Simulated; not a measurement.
# Al2Pt: valence-band photoemission, part 2 of 3

Aim: the valence spectrum of Al2Pt from He I to hard X-rays, and which orbitals make each feature.

DFT, PBEsol, plane-wave PAW, default files, scalar-relativistic (the session's first sound run).

So far. Step 2 (Self-consistent run, DOS and bands): At the Fermi level the DOS is 1.20 states/eV a cell, and on the broadened curves Al 3p holds 67 % of the total there.

The database entry behind the starting cell differs from later determinations by our own check (0.1 to 0.3 % short, probably kX units), so it need not match the best structure at ambient conditions.

## (3) With spin–orbit coupling

This step: DFT, PBEsol, plane-wave PAW, default files, with spin-orbit coupling.

Spin–orbit coupling splits and shifts levels of heavy atoms, so the bands are solved again with spinors.

Contents of input.yaml:

```yaml
crystal:
  lattice:
    - [0.0, 2.955, 2.955]
    - [2.955, 0.0, 2.955]
    - [2.955, 2.955, 0.0]
  atoms:
    - { symbol: Pt, position: [0.0, 0.0, 0.0] }
    - { symbol: Al, position: [0.75, 0.75, 0.75] }
    - { symbol: Al, position: [0.25, 0.25, 0.25] }
kpoints:
  mp_grid: { grid: [12, 12, 12] }
  band_path:
    path:
      - [[0.0, 0.0, 0.0], [0.5, 0.0, 0.5], [0.625, 0.25, 0.625]]
      - [[0.375, 0.375, 0.75], [0.0, 0.0, 0.0], [0.5, 0.5, 0.5], [0.5, 0.25, 0.75], [0.5, 0.0, 0.5]]
    npoints: 15
scf:
  occupations: { method: fermi_dirac, width: 0.05 }
  n_extra_bands: 20
hamiltonian:
  xc: pbesol
  pseudopotentials: { kind: paw_fr }
output:
  forces: true
  stress: true
  dos:
    projected: true
    de: 0.05
    e_range: [-30, 12]
    nscf_kmesh: { grid: [18, 18, 18] }
    method: { smearing: { sigma: 0.08, scheme: gaussian } }
  fatbands: true
magnetization:
  noncollinear: true
  spin_orbit: true
```

Started as:

```bash
$ dft run input.yaml --threads 2 --pin off --max-ram 4096MiB --backend cpu --events-out ev --progress --plain --runs-dir out
```

Wall time 2 min (2 threads of AMD EPYC 7R43, shared host); peak memory 0.69 GiB; 3.9 min of CPU time.

Numbers from this step:

- free energy: -13469.4563 eV
- energy at zero smearing: -13469.4516 eV
- smearing term TS: 0.009308 eV
- Fermi energy: 11.26 eV
- pressure: -1.461 GPa
- share of occupied states in no projected shell: 0.0112 of the occupied states in the window
- DOS at the Fermi level: 1.205 states/eV/cell

Electronic bands along the path, in eV, zero at the Fermi level; # counts the bands kept:

| point | #11 | #12 | #13 | #14 | #15 | #16 | #17 | #18 |
| --- | --- | --- | --- | --- | --- | --- | --- | --- |
| Γ | -3.56 | -3.56 | 2.81 | 2.81 | 3.01 | 3.01 | 4.19 | 4.19 |
| 0.47 of the way | -3.37 | -3.37 | -0.04 | -0.04 | 0.80 | 0.80 | 1.02 | 1.02 |
| X | -3.16 | -3.16 | -2.96 | -2.96 | -1.82 | -1.82 | -1.39 | -1.39 |
| 0.47 of the way | -3.42 | -3.42 | -3.06 | -3.06 | -1.73 | -1.73 | -1.27 | -1.27 |
| U | -3.64 | -3.64 | -2.95 | -2.95 | -1.91 | -1.91 | -0.59 | -0.59 |
| jump to K | -3.64 | -3.64 | -2.95 | -2.95 | -1.91 | -1.91 | -0.59 | -0.59 |
| 0.47 of the way | -3.33 | -3.33 | -1.57 | -1.57 | -0.34 | -0.34 | 2.19 | 2.19 |
| Γ | -3.56 | -3.56 | 2.81 | 2.81 | 3.01 | 3.01 | 4.19 | 4.19 |
| 0.53 of the way | -3.42 | -3.42 | -1.22 | -1.22 | 1.82 | 1.82 | 2.42 | 2.42 |
| L | -3.19 | -3.19 | -3.13 | -3.13 | 0.70 | 0.70 | 1.29 | 1.29 |
| 0.47 of the way | -3.38 | -3.38 | -3.04 | -3.04 | -0.84 | -0.84 | 0.27 | 0.27 |
| W | -3.48 | -3.48 | -2.69 | -2.69 | -2.54 | -2.54 | -0.85 | -0.85 |
| 0.47 of the way | -3.58 | -3.58 | -2.96 | -2.96 | -2.00 | -2.00 | -1.08 | -1.08 |
| X | -3.16 | -3.16 | -2.96 | -2.96 | -1.82 | -1.82 | -1.39 | -1.39 |

Of the projections kept (Pt s, Pt d, Al s, Al p, not projected), the largest for each band there; the rest of the weight can lie on other orbitals:

| point | #11 | #12 | #13 | #14 | #15 | #16 | #17 | #18 |
| --- | --- | --- | --- | --- | --- | --- | --- | --- |
| Γ | Pt d 0.96 | Pt d 0.96 | not projected 0.91 | not projected 0.91 | Al s 0.99 | Al s 0.99 | not projected 0.99 | not projected 0.99 |
| X | Pt d 0.71 | Pt d 0.71 | Pt d 0.99 | Pt d 0.99 | Al p 0.97 | Al p 0.97 | Al p 0.97 | Al p 0.97 |
| U | Pt d 0.78 | Pt d 0.78 | Pt d 0.69 | Pt d 0.69 | Pt d 0.55 | Pt d 0.55 | Al p 0.83 | Al p 0.83 |
| K | Pt d 0.78 | Pt d 0.78 | Pt d 0.69 | Pt d 0.69 | Pt d 0.55 | Pt d 0.55 | Al p 0.83 | Al p 0.83 |
| Γ | Pt d 0.96 | Pt d 0.96 | not projected 0.91 | not projected 0.91 | Al s 0.99 | Al s 0.99 | not projected 0.99 | not projected 0.99 |
| L | Pt d 0.85 | Pt d 0.85 | Pt d 0.98 | Pt d 0.98 | Al p 0.90 | Al p 0.90 | Al p 0.92 | Al p 0.92 |

The DOS has structure finer than the step of the table below, so its rows give means over 0.5 eV, whole bins alone (the curve runs from -11.8 to 8.97 eV). Peaks (eV: height): total -6.03: 5.98, -5.22: 7.98, -3.92: 5.09, -3.42: 4.82; Pt 5d -6.03: 2.82, -5.22: 6.14, -3.92: 4.15, -3.33: 4.12; Al 3p -5.22: 1.59, 6.08: 1.43, 6.28: 1.40, 6.58: 1.43; Al 3s -6.03: 1.90, 3.48: 1.11, 5.17: 0.495; Pt 6s 3.88: 0.241, 5.17: 0.211, 6.08: 0.305, 6.58: 0.433.

* holds the states left over by the projection beside any projected weight of its own. DOS against E, zero at the Fermi level; means over each step; values in states/eV/cell:

| E (eV) | total | Pt 5d | Al 3p | Al 3s | Pt 6s | Pt 6p* |
| --- | --- | --- | --- | --- | --- | --- |
| -11.0 | 0 | 0 | 0 | 0 | 0 | 0 |
| -10.5 | 0.00198 | 0 | 5.4e-5 | 0.00102 | 9.0e-4 | 8.0e-6 |
| -10.0 | 0.133 | 1.0e-4 | 0.0160 | 0.0625 | 0.0537 | 5.9e-4 |
| -9.5 | 0.279 | 0.00123 | 0.0667 | 0.115 | 0.0947 | 0.00150 |
| -9.0 | 0.397 | 0.00562 | 0.128 | 0.147 | 0.114 | 0.00261 |
| -8.5 | 0.509 | 0.0175 | 0.187 | 0.173 | 0.127 | 0.00379 |
| -8.0 | 0.709 | 0.0576 | 0.272 | 0.219 | 0.156 | 0.00511 |
| -7.5 | 0.776 | 0.0972 | 0.290 | 0.232 | 0.151 | 0.00571 |
| -7.0 | 0.633 | 0.109 | 0.221 | 0.193 | 0.104 | 0.00523 |
| -6.5 | 0.529 | 0.158 | 0.153 | 0.154 | 0.0596 | 0.00452 |
| -6.0 | 3.43 | 1.73 | 0.654 | 0.999 | 0.0128 | 0.0350 |
| -5.5 | 2.19 | 1.52 | 0.445 | 0.190 | 0.0237 | 0.0122 |
| -5.0 | 2.65 | 2.00 | 0.539 | 0.0662 | 0.0379 | 0.0138 |
| -4.5 | 3.02 | 2.18 | 0.610 | 0.0686 | 0.139 | 0.0160 |
| -4.0 | 4.29 | 3.42 | 0.621 | 0.126 | 0.0910 | 0.0307 |
| -3.5 | 3.86 | 3.13 | 0.422 | 0.136 | 0.139 | 0.0362 |
| -3.0 | 2.55 | 1.97 | 0.324 | 0.126 | 0.0971 | 0.0296 |
| -2.5 | 1.00 | 0.458 | 0.303 | 0.131 | 0.0851 | 0.0250 |
| -2.0 | 0.944 | 0.333 | 0.402 | 0.118 | 0.0597 | 0.0316 |
| -1.5 | 1.02 | 0.280 | 0.526 | 0.125 | 0.0470 | 0.0403 |
| -1.0 | 1.16 | 0.268 | 0.682 | 0.119 | 0.0400 | 0.0546 |
| -0.5 | 1.28 | 0.274 | 0.799 | 0.111 | 0.0284 | 0.0691 |
| 0.0 | 1.18 | 0.199 | 0.775 | 0.102 | 0.0244 | 0.0811 |
| 0.5 | 1.11 | 0.145 | 0.759 | 0.0884 | 0.0200 | 0.0998 |
| 1.0 | 0.849 | 0.0921 | 0.582 | 0.0662 | 0.0130 | 0.0953 |
| 1.5 | 0.587 | 0.0575 | 0.378 | 0.0494 | 0.0104 | 0.0914 |
| 2.0 | 0.377 | 0.0334 | 0.219 | 0.0349 | 0.00723 | 0.0825 |
| 2.5 | 0.258 | 0.0201 | 0.129 | 0.0298 | 0.00521 | 0.0736 |
| 3.0 | 0.358 | 0.0433 | 0.0874 | 0.148 | 0.00998 | 0.0697 |
| 3.5 | 2.25 | 0.284 | 0.619 | 0.965 | 0.133 | 0.246 |
| 4.0 | 1.76 | 0.147 | 0.606 | 0.616 | 0.140 | 0.251 |
| 4.5 | 0.928 | 0.0664 | 0.341 | 0.201 | 0.134 | 0.186 |
| 5.0 | 1.39 | 0.107 | 0.666 | 0.298 | 0.103 | 0.214 |
| 5.5 | 1.92 | 0.179 | 1.12 | 0.313 | 0.0836 | 0.225 |
| 6.0 | 2.29 | 0.143 | 1.26 | 0.247 | 0.241 | 0.401 |
| 6.5 | 2.37 | 0.0983 | 1.28 | 0.189 | 0.321 | 0.474 |
| 7.0 | 1.96 | 0.0591 | 1.04 | 0.147 | 0.201 | 0.511 |
| 7.5 | 1.65 | 0.0404 | 0.776 | 0.123 | 0.0838 | 0.629 |
| 8.0 | 1.58 | 0.0306 | 0.592 | 0.101 | 0.0761 | 0.783 |
| 8.5 | 1.59 | 0.0242 | 0.606 | 0.104 | 0.0770 | 0.780 |

This run's widths, added to any smearing of the DOS itself: Gaussian 0.15 eV, Lorentzian 0.1 eV plus 0.05 an eV of depth. Table of intensity by binding energy, zero at the Fermi level; values in % of the maximum within 13 eV:

| binding energy (eV) | 21.2 eV | 100 eV | 150 eV | 1486.7 eV | 5414.7 eV |
| --- | --- | --- | --- | --- | --- |
| -1 | 0.668 | 0.768 | 0.984 | 0.679 | 0.677 |
| 0 | 5.07 | 8.10 | 14.3 | 5.18 | 5.07 |
| 1 | 10.6 | 15.5 | 25.7 | 10.9 | 10.8 |
| 2 | 14.9 | 17.9 | 24.7 | 15.3 | 15.3 |
| 3 | 64.8 | 65.0 | 65.8 | 65.1 | 65.2 |
| 4 | 99.5 | 99.6 | 99.3 | 99.6 | 99.6 |
| 5 | 57.4 | 58.7 | 61.3 | 57.5 | 57.3 |
| 6 | 47.6 | 54.6 | 72.7 | 49.5 | 48.3 |
| 7 | 7.78 | 10.9 | 18.5 | 8.75 | 8.91 |
| 8 | 3.99 | 7.30 | 15.5 | 5.11 | 5.49 |
| 9 | 1.68 | 3.70 | 8.86 | 2.48 | 2.82 |
| 10 | 0.830 | 1.61 | 3.72 | 1.21 | 1.39 |
| 11 | 0.430 | 0.589 | 1.00 | 0.496 | 0.521 |

Spectra as before, but with a recipe of its own (widths, and in some runs the light), which changes peak heights and what is resolved: Gaussian 0.15 eV, Lorentzian 0.1 eV plus 0.05 times the binding energy, linear light, analyser at 30°, Fermi edge at 20 K; some photon energies differ too.

The two runs compared:

| quantity | this run | base run | difference |
| --- | --- | --- | --- |
| DOS at the Fermi level (states/eV/cell) | 1.2051 | 1.2005 | 0.00460 |

## (4) With LDA

This step: DFT, LDA, plane-wave PAW, default files, scalar-relativistic.

The run is repeated with LDA on the same cell, to see how much the levels hang on the functional.

input.yaml, the sections that differ from step 3:

```yaml
scf:
  occupations: { method: fermi_dirac, width: 0.05 }
  n_extra_bands: 10
hamiltonian:
  xc: lda
  pseudopotentials: { kind: paw }
output:
  forces: true
  stress: true
  dos:
    projected: true
    de: 0.05
    e_range: [-30, 12]
    nscf_kmesh: { grid: [18, 18, 18] }
  fatbands: true
# crystal, kpoints: as in step 3
# magnetization: removed
```

It took 12 s on 2 threads; peak memory 0.4 GiB.

Numbers from this step:

```yaml
free_energy: -13273.4562 eV
energy_at_zero_smearing: -13273.4513 eV
smearing_term_ts: 0.009850 eV
fermi_energy: 11.15 eV
pressure: -3.945 GPa
share_of_occupied_states_in_no_projected_shell: 0.0103 of the occupied states in the window
dos_at_the_fermi_level: 1.204 states/eV/cell
```

Electronic bands along the path, in eV, zero at the Fermi level; # counts the bands kept:

| point | #5 | #6 | #7 | #8 | #9 | #10 | #11 | #12 |
| --- | --- | --- | --- | --- | --- | --- | --- | --- |
| Γ | -3.70 | -3.70 | 2.83 | 3.81 | 3.81 | 3.81 | 5.41 | 5.41 |
| 0.47 of the way | -4.16 | -3.49 | 0.34 | 0.74 | 0.74 | 2.98 | 3.93 | 7.20 |
| X | -3.80 | -3.44 | -3.21 | -1.58 | -1.58 | 3.10 | 3.36 | 8.07 |
| 0.47 of the way | -3.73 | -3.63 | -3.35 | -1.71 | -1.32 | 3.20 | 3.84 | 7.60 |
| U | -3.98 | -3.64 | -3.06 | -2.00 | -0.59 | 3.27 | 5.39 | 6.75 |
| jump to K | -3.98 | -3.64 | -3.06 | -2.00 | -0.59 | 3.27 | 5.39 | 6.75 |
| 0.47 of the way | -3.94 | -3.51 | -1.53 | -0.37 | 2.18 | 4.10 | 5.06 | 5.56 |
| Γ | -3.70 | -3.70 | 2.83 | 3.81 | 3.81 | 3.81 | 5.41 | 5.41 |
| 0.53 of the way | -3.71 | -3.71 | -1.21 | 2.14 | 2.14 | 3.69 | 5.32 | 5.43 |
| L | -3.74 | -3.49 | -3.49 | 1.02 | 1.02 | 3.71 | 5.16 | 5.16 |
| 0.47 of the way | -4.11 | -3.51 | -3.28 | -0.81 | 0.23 | 3.77 | 5.18 | 6.81 |
| W | -3.80 | -3.27 | -2.79 | -2.79 | -0.88 | 5.18 | 5.18 | 6.15 |
| 0.47 of the way | -3.80 | -3.47 | -3.27 | -2.03 | -1.11 | 3.79 | 4.23 | 6.87 |
| X | -3.80 | -3.44 | -3.21 | -1.58 | -1.58 | 3.10 | 3.36 | 8.07 |

Of the projections kept (Pt s, Pt d, Al s, Al p, not projected), the largest for each band there; the rest of the weight can lie on other orbitals:

| point | #5 | #6 | #7 | #8 | #9 | #10 | #11 | #12 |
| --- | --- | --- | --- | --- | --- | --- | --- | --- |
| Γ | Pt d 0.98 | Pt d 0.98 | Al s 0.99 | not projected 0.96 | not projected 0.96 | not projected 0.96 | Al p 0.81 | Al p 0.81 |
| X | Pt d 0.97 | Pt d 0.63 | Pt d 1.00 | Al p 0.97 | Al p 0.97 | Al s 0.72 | Pt s 0.43 | not projected 1.00 |
| U | Pt d 0.94 | Pt d 0.87 | Pt d 0.67 | Pt d 0.50 | Al p 0.84 | Al s 0.45 | Pt s 0.35 | Al p 0.68 |
| K | Pt d 0.94 | Pt d 0.87 | Pt d 0.67 | Pt d 0.50 | Al p 0.84 | Al s 0.45 | Pt s 0.35 | Al p 0.68 |
| Γ | Pt d 0.98 | Pt d 0.98 | Al s 0.99 | not projected 0.96 | not projected 0.96 | not projected 0.96 | Al p 0.81 | Al p 0.81 |
| L | Pt d 0.71 | Pt d 0.99 | Pt d 0.99 | Al p 0.91 | Al p 0.91 | Al s 0.53 | Al p 0.79 | Al p 0.79 |

This run's widths, added to any smearing of the DOS itself: Gaussian 0.6 eV, Lorentzian 0.05 eV plus 0.05 an eV of depth. Table of intensity by binding energy, zero at the Fermi level; values in % of the maximum within 13 eV:

| binding energy (eV) | 21.2 eV | 100 eV | 1486.7 eV | 8047.8 eV |
| --- | --- | --- | --- | --- |
| -1.0 | 0.444 | 0.512 | 0.450 | 0.453 |
| -0.5 | 0.824 | 1.11 | 0.833 | 0.835 |
| 0.0 | 4.20 | 6.81 | 4.25 | 4.23 |
| 0.5 | 8.37 | 13.2 | 8.48 | 8.47 |
| 1.0 | 8.66 | 13.0 | 8.85 | 8.92 |
| 1.5 | 8.87 | 12.4 | 9.15 | 9.32 |
| 2.0 | 10.4 | 13.2 | 10.7 | 11.0 |
| 2.5 | 15.3 | 17.5 | 15.7 | 16.1 |
| 3.0 | 39.9 | 41.5 | 40.2 | 40.4 |
| 3.5 | 91.7 | 91.7 | 91.7 | 91.7 |
| 4.0 | 88.7 | 89.5 | 88.7 | 88.8 |
| 4.5 | 72.8 | 74.9 | 72.8 | 72.5 |
| 5.0 | 57.9 | 60.9 | 58.0 | 57.3 |
| 5.5 | 32.0 | 35.8 | 32.6 | 32.1 |
| 6.0 | 29.0 | 34.4 | 30.0 | 29.4 |
| 6.5 | 12.3 | 15.4 | 13.0 | 13.1 |
| 7.0 | 5.92 | 8.52 | 6.62 | 7.32 |
| 7.5 | 4.41 | 7.24 | 5.23 | 6.24 |
| 8.0 | 3.22 | 5.90 | 4.04 | 5.14 |
| 8.5 | 2.08 | 4.22 | 2.79 | 3.78 |
| 9.0 | 1.40 | 3.02 | 1.99 | 2.86 |
| 9.5 | 0.987 | 2.11 | 1.45 | 2.15 |
| 10.0 | 0.662 | 1.28 | 0.942 | 1.37 |
| 10.5 | 0.424 | 0.682 | 0.535 | 0.702 |
| 11.0 | 0.309 | 0.435 | 0.357 | 0.423 |
| 11.5 | - | 0.331 | 0.278 | 0.315 |

Spectra as before, but with a recipe of its own (widths, and in some runs the light), which changes peak heights and what is resolved: Gaussian 0.6 eV, Lorentzian 0.05 eV plus 0.05 times the binding energy, linear light, analyser at 0°, Fermi edge at 77 K; some photon energies differ too.

Side by side:

| quantity | this run | base run | difference |
| --- | --- | --- | --- |
| DOS at the Fermi level (states/eV/cell) | 1.2035 | 1.2005 | 0.00300 |

## (5) With RPBE

This step: DFT, RPBE, plane-wave PAW, default files, scalar-relativistic.

The run is repeated with RPBE on the same cell, to see how much the levels hang on the functional.

input.yaml: that of step 4 with these lines changed.

```diff
@@ -20,3 +20,3 @@
 hamiltonian:
-  xc: lda
+  xc: rpbe
   pseudopotentials: { kind: paw }
```

The job ended after 15 s (2 threads; peak memory 0.42 GiB).

Numbers from this step:

```yaml
free_energy: -13620.2881 eV
energy_at_zero_smearing: -13620.2832 eV
smearing_term_ts: 0.009776 eV
fermi_energy: 11.52 eV
pressure: 4.762 GPa
share_of_occupied_states_in_no_projected_shell: 0.0105 of the occupied states in the window
dos_at_the_fermi_level: 1.200 states/eV/cell
```

Electronic bands along the path, in eV, zero at the Fermi level; # counts the bands kept:

| point | #5 | #6 | #7 | #8 | #9 | #10 | #11 | #12 |
| --- | --- | --- | --- | --- | --- | --- | --- | --- |
| Γ | -3.72 | -3.72 | 3.09 | 3.81 | 3.81 | 3.81 | 5.42 | 5.42 |
| 0.47 of the way | -4.18 | -3.50 | 0.38 | 0.74 | 0.74 | 3.13 | 3.96 | 7.33 |
| X | -3.79 | -3.42 | -3.22 | -1.61 | -1.61 | 3.19 | 3.39 | 8.02 |
| 0.47 of the way | -3.71 | -3.62 | -3.36 | -1.72 | -1.34 | 3.27 | 3.88 | 7.58 |
| U | -3.97 | -3.66 | -3.05 | -2.01 | -0.61 | 3.33 | 5.43 | 6.75 |
| jump to K | -3.97 | -3.66 | -3.05 | -2.01 | -0.61 | 3.33 | 5.43 | 6.75 |
| 0.47 of the way | -3.96 | -3.51 | -1.51 | -0.36 | 2.19 | 4.17 | 5.25 | 5.57 |
| Γ | -3.72 | -3.72 | 3.09 | 3.81 | 3.81 | 3.81 | 5.42 | 5.42 |
| 0.53 of the way | -3.72 | -3.72 | -1.18 | 2.14 | 2.14 | 3.87 | 5.44 | 5.44 |
| L | -3.71 | -3.49 | -3.49 | 1.02 | 1.02 | 3.83 | 5.16 | 5.16 |
| 0.47 of the way | -4.09 | -3.51 | -3.28 | -0.80 | 0.22 | 3.83 | 5.22 | 6.86 |
| W | -3.79 | -3.27 | -2.78 | -2.78 | -0.89 | 5.22 | 5.22 | 6.20 |
| 0.47 of the way | -3.79 | -3.46 | -3.27 | -2.04 | -1.12 | 3.86 | 4.26 | 6.87 |
| X | -3.79 | -3.42 | -3.22 | -1.61 | -1.61 | 3.19 | 3.39 | 8.02 |

Of the projections kept (Pt s, Pt d, Al s, Al p, not projected), the largest for each band there; the rest of the weight can lie on other orbitals:

| point | #5 | #6 | #7 | #8 | #9 | #10 | #11 | #12 |
| --- | --- | --- | --- | --- | --- | --- | --- | --- |
| Γ | Pt d 0.98 | Pt d 0.98 | Al s 0.99 | not projected 0.97 | not projected 0.97 | not projected 0.97 | Al p 0.81 | Al p 0.81 |
| X | Pt d 0.97 | Pt d 0.62 | Pt d 1.00 | Al p 0.97 | Al p 0.97 | Al s 0.72 | Pt s 0.43 | not projected 1.00 |
| U | Pt d 0.94 | Pt d 0.87 | Pt d 0.67 | Pt d 0.50 | Al p 0.84 | Al s 0.45 | Pt s 0.35 | Al p 0.66 |
| K | Pt d 0.94 | Pt d 0.87 | Pt d 0.67 | Pt d 0.50 | Al p 0.84 | Al s 0.45 | Pt s 0.35 | Al p 0.66 |
| Γ | Pt d 0.98 | Pt d 0.98 | Al s 0.99 | not projected 0.97 | not projected 0.97 | not projected 0.97 | Al p 0.81 | Al p 0.81 |
| L | Pt d 0.71 | Pt d 0.99 | Pt d 0.99 | Al p 0.91 | Al p 0.91 | Al s 0.53 | Al p 0.78 | Al p 0.78 |

Side by side:

| quantity | this run | base run | difference |
| --- | --- | --- | --- |
| DOS at the Fermi level (states/eV/cell) | 1.2004 | 1.2005 | -1.0e-4 |

Of the bands kept, 3 cross the Fermi level on this path.

[end of part 2 of 3]

[Logs are printed without paths, hosts, clocks, repeated set-up lines and the standing remarks that a program may print on its own settings, such as how far it seeks lower states.]

[Hosts, paths, dates, database ids (printed as entryN), source tags and the programs' standing remarks are cut or masked in the printed files.]

[Maps of the electrostatic potential energy from the program leave out the sawtooth potential of an applied field or a dipole correction, so their vacuum need not be flat; work functions include it.]

[Peak lists hold at most the 14 tallest peaks of each spectrum; further lines can be left out.]
